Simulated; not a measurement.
# A ladder of settings on glassy Al2O3 (180 atoms), part 4 of 4

Aim: see how far forces, energy, pressure and gap of glassy Al2O3 (180 atoms) move when the settings change, and what each change costs. A setting counts as converged where the r.m.s. difference of forces stays under 1 % of the r.m.s. force.

Kohn-Sham DFT, PBE, PAW (set soft_2), plane waves.

The cell: 72 Al and 108 O. The quench rate of 20 K/ps is orders of magnitude faster than experiment. The network of bonds at the start is that of the classical potential that made the cell. Only the Γ point is sampled in the main run, in a cell whose shortest periodic width is 13 Å.

So far, gap on the k-mesh (eV): step 12 (what the reference run shows) 2.90.

## Step 13: Structure statistics

These statistics describe the geometry on which the runs were made.

Density 3.05 g/cm³, 11.10 Å³ an atom.

Pair distribution functions g(r), in bins of 0.1 Å:

```
r (Å)  total   O-O  O-Al  Al-Al
 1.55   0.00  0.00  0.00   0.00
 1.65   1.20  0.00  2.51   0.00
 1.75   3.77  0.00  7.85   0.00
 1.85   2.92  0.00  6.08   0.00
 1.95   0.72  0.00  1.51   0.00
 2.05   0.42  0.00  0.88   0.00
 2.15   0.15  0.00  0.32   0.00
 2.25   0.04  0.00  0.08   0.00
 2.35   0.09  0.05  0.15   0.00
 2.45   0.18  0.36  0.10   0.00
 2.55   0.59  1.50  0.09   0.00
 2.65   0.85  1.86  0.23   0.43
 2.75   1.53  3.49  0.27   0.89
 2.85   1.69  3.54  0.33   1.65
 2.95   1.43  2.51  0.47   1.91
 3.05   1.56  2.38  0.40   3.23
 3.15   1.29  1.40  0.60   3.10
 3.25   1.25  1.03  0.85   2.91
 3.35   0.98  0.56  1.04   1.75
 3.45   0.86  0.53  1.12   0.82
 3.55   0.91  0.48  1.13   1.22
 3.65   0.81  0.43  1.26   0.32
 3.75   0.89  0.47  1.31   0.57
 3.85   0.79  0.52  1.04   0.67
 3.95   0.80  0.40  1.26   0.35
 4.05   0.90  0.40  1.41   0.53
 4.15   1.00  0.57  1.43   0.68
 4.25   1.11  0.47  1.66   0.88
 4.35   1.15  0.69  1.59   0.84
 4.45   1.14  0.88  1.47   0.74
 4.55   1.20  1.00  1.47   0.82
 4.65   1.04  1.01  1.06   1.08
 4.75   1.06  1.39  0.87   0.87
 4.85   0.90  1.23  0.56   1.20
 4.95   1.05  1.55  0.69   1.02
 5.05   0.91  1.41  0.61   0.65
 5.15   0.85  1.20  0.52   1.09
 5.25   1.00  1.51  0.59   1.05
 5.35   0.94  1.27  0.63   1.11
 5.45   1.02  1.30  0.71   1.28
 5.55   1.09  1.26  0.95   1.10
 5.65   1.01  1.22  0.77   1.27
 5.75   1.02  0.96  0.98   1.32
 5.85   0.99  0.87  0.99   1.24
```

Bonds by pair of elements; cutoffs follow the first minimum of g(r), held within bounds set by covalent radii, and pairs that aren't listed don't count as bonded:

```
pair A-B  cutoff (Å)  bonds  mean length (Å)  spread (Å)  shortest (Å)  B about A  A about B
    O-Al        2.33    308             1.82       0.114          1.60       2.85       4.28
```

How many atoms have how many bonded neighbours:

```
element  mean   2   3   4   5  6
     Al  4.28   0   0  54  16  2
      O  2.85  18  88   2   0  0
```

Oxygen atoms by the number of network formers (Si, P, Ge, B, Al, As, Ga) bound to them:

```
network formers bound to O  O atoms  per cent
                         0        0         0
                         1        0         0
                         2       18      16.7
                         3       88      81.5
                         4        2       1.9
```

Network units: each former by its oxygen neighbours and how many of them bridge to another former:

```
former  O neighbours  bridging O  atoms
    Al             4           4     54
    Al             5           5     16
    Al             6           6      2
```

Rings of the network by King's shortest-path rule, up to 12 atoms, one path for each pair of neighbours; H, halogens, alkali and alkaline-earth atoms are left out, and the last column divides by all other atoms, bonded or not:

```
ring size (atoms)  rings  per network atom
                4     23             0.128
                6     68             0.378
                8    143             0.794
               10     40             0.222
               12      2             0.011
```

For some of the pairs, g(r) has its first main peak near 2.8 Å (O-O), 1.8 Å (O-Al) and 3.1 Å (Al-Al). With the cutoffs above, 75 % of Al atoms have 4 and 81 % of O atoms have 3 bonded neighbours. 17 % of the oxygens bridge two formers (Al) and 0 % are non-bridging; 82 % join three; 2 % join four. The commonest Al unit has 4 oxygens, 4 of them shared with other formers (54 of 72 atoms). Rings of 8 atoms are the most common (52 % of those counted); sizes run from 4 to 12, where the search stops.

Local excerpt of 13 atoms (numbers count through the whole input) about Al49, whose charge lies farthest from its element's mean; x, y, z are measured from there.

```
atom      x      y      z  distance (Å)  bonds  Löwdin charge (e)     Fx     Fy  Fz (eV/Å)
Al49   0.00   0.00   0.00          0.00      6               1.27   0.89  -0.29       0.35
 O85  -1.43   1.11  -0.09          1.81      3              -0.85   0.72  -0.28      -0.14
O151  -1.02  -1.50  -0.38          1.85      3              -0.83   0.40  -0.34      -0.39
O177   1.14   1.55   0.42          1.97      3              -0.80   0.21   0.36      -0.29
O145   1.63  -1.15   0.48          2.05      3              -0.82  -0.42   0.76      -0.88
O143   0.46   0.13  -2.04          2.10      3              -0.82   0.41  -0.86       1.62
 O92  -0.37  -0.51   2.06          2.15      3              -0.80   0.35   0.48      -0.19
Al12  -0.80   2.70  -0.52          2.86      4               1.33  -0.75  -0.63      -1.71
Al46  -1.88  -2.10   1.13          3.04      5               1.32  -0.46  -0.09       0.07
Al61  -3.03   0.51   0.31          3.09      4               1.35  -0.72  -0.25      -1.15
Al67   1.06  -2.81   0.77          3.10      4               1.35  -0.45  -0.32       1.49
Al25   2.57   1.70  -0.68          3.16      4               1.36  -1.74  -0.79       0.13
 Al8  -0.77  -2.48  -1.88          3.21      4               1.37  -2.47   0.70       0.99
```

The column of bonds counts only the pairs O-Al within 2.33 Å; other neighbours, such as metal atoms beside each other in a compound, aren't counted, and periodic images can show an atom twice.

## Step 14: Outcome

| Property | Result |
| --- | --- |
| free energy per atom | -556.7640 eV/atom |
| pressure | 4.442 GPa |
| r.m.s. force component | 0.9606 eV/Å |
| gap (highest filled to lowest empty level) | 2.901 eV |
| wall time of the 8 DFT runs | 74 min |

Tightening the reference moves its forces by 0.067 % with a cutoff of 600 eV and 0.15 % with the k-mesh 2×2×2, within the tolerance. Of the other numerical variants, cutoff 350 eV (1.1 %) lies over 1 %. Among the changes of functional, dispersion, potentials or spin set against this reference that can be judged, functional r2SCAN (500 eV) moves the forces most, by 74 meV/Å r.m.s. (7.7 %). Left aside here: hamiltonian.pseudopotentials.accuracy = "standard" and hamiltonian.pseudopotentials.kind = "nc" (31 meV/Å).

In the run with charge +1 (smearing 0.025 eV, spin polarised): the moment of 0.93 μB falls short of a whole electron because smearing spreads the odd electron over both spins. In the reference run: filled and empty levels are parted by 2.90 eV (at Γ alone); a semilocal functional tends to put such gaps too low. In a disordered cell it changes from sample to sample, and tail or defect levels can set it. With the cutoffs above, 75 % of Al atoms have 4 and 81 % of O atoms have 3 bonded neighbours. 17 % of the oxygens bridge two formers (Al) and 0 % are non-bridging; 82 % join three; 2 % join four.

**Limits.** In the spin-polarised runs the search for a state of lower energy was switched off. The force components of 0.96 eV/Å r.m.s. reflect the temperature of the frame as well as the gap between the generating potential and DFT. The stress is far from hydrostatic: its diagonal is 6.6, 4.1, 2.7 GPa, compression counted positive. The pressure of 4.4 GPa is that of one thermal frame, in which the classical model's bond lengths enter as well as the volume, without the kinetic term. Charged cells carry a uniform neutralising background, with no correction for images.

Against the measurements quoted at the start:

```
            quantity  measured  this cell  difference  method of the measurement
number of O about Al      4.73       4.28      -9.6 %               27Al MAS NMR
```

The cell differs from the measured neighbour counts by up to 9.6 %. The network comes from the model that made the cell; DFT did not move the atoms, so distances and counts test that model. Our coordination numbers hang on a cutoff, and experiments count neighbours in their own ways.

Wall times in the study that this comes from, which may hold more runs than are used here (SCF and DOS, Al2O3, 180 atoms), all on 4 threads of Arm Neoverse V2, shared host:

| level | charge | k-mesh | cutoff | wall time |
| --- | --- | --- | --- | --- |
| PBE | 0 | 1×1×1 | 420 eV | 56 s |
| PBE | 0 | 1×1×1 | 350 eV | 44 s |
| PBE | 0 | 1×1×1 | 600 eV | 89 s |
| PBE+D3(BJ) | 0 | 1×1×1 | 420 eV | 56 s |
| r2SCAN | 0 | 1×1×1 | 500 eV | 2.1 min |
| PBE, spin-polarised | +1 | 1×1×1 | 420 eV | 4.4 min |
| PBE | 0 | 2×2×2 | 420 eV | 57 min |
| PBE | 0 | 1×1×1 | 1142.9 eV | 6.6 min |

[Logs are printed without paths, hosts, clocks, repeated set-up lines and the standing remarks that a program may print on its own settings, such as how far it seeks lower states.]

[Hosts, paths, dates, database ids (printed as entryN), source tags and the programs' standing remarks are cut or masked in the printed files.]
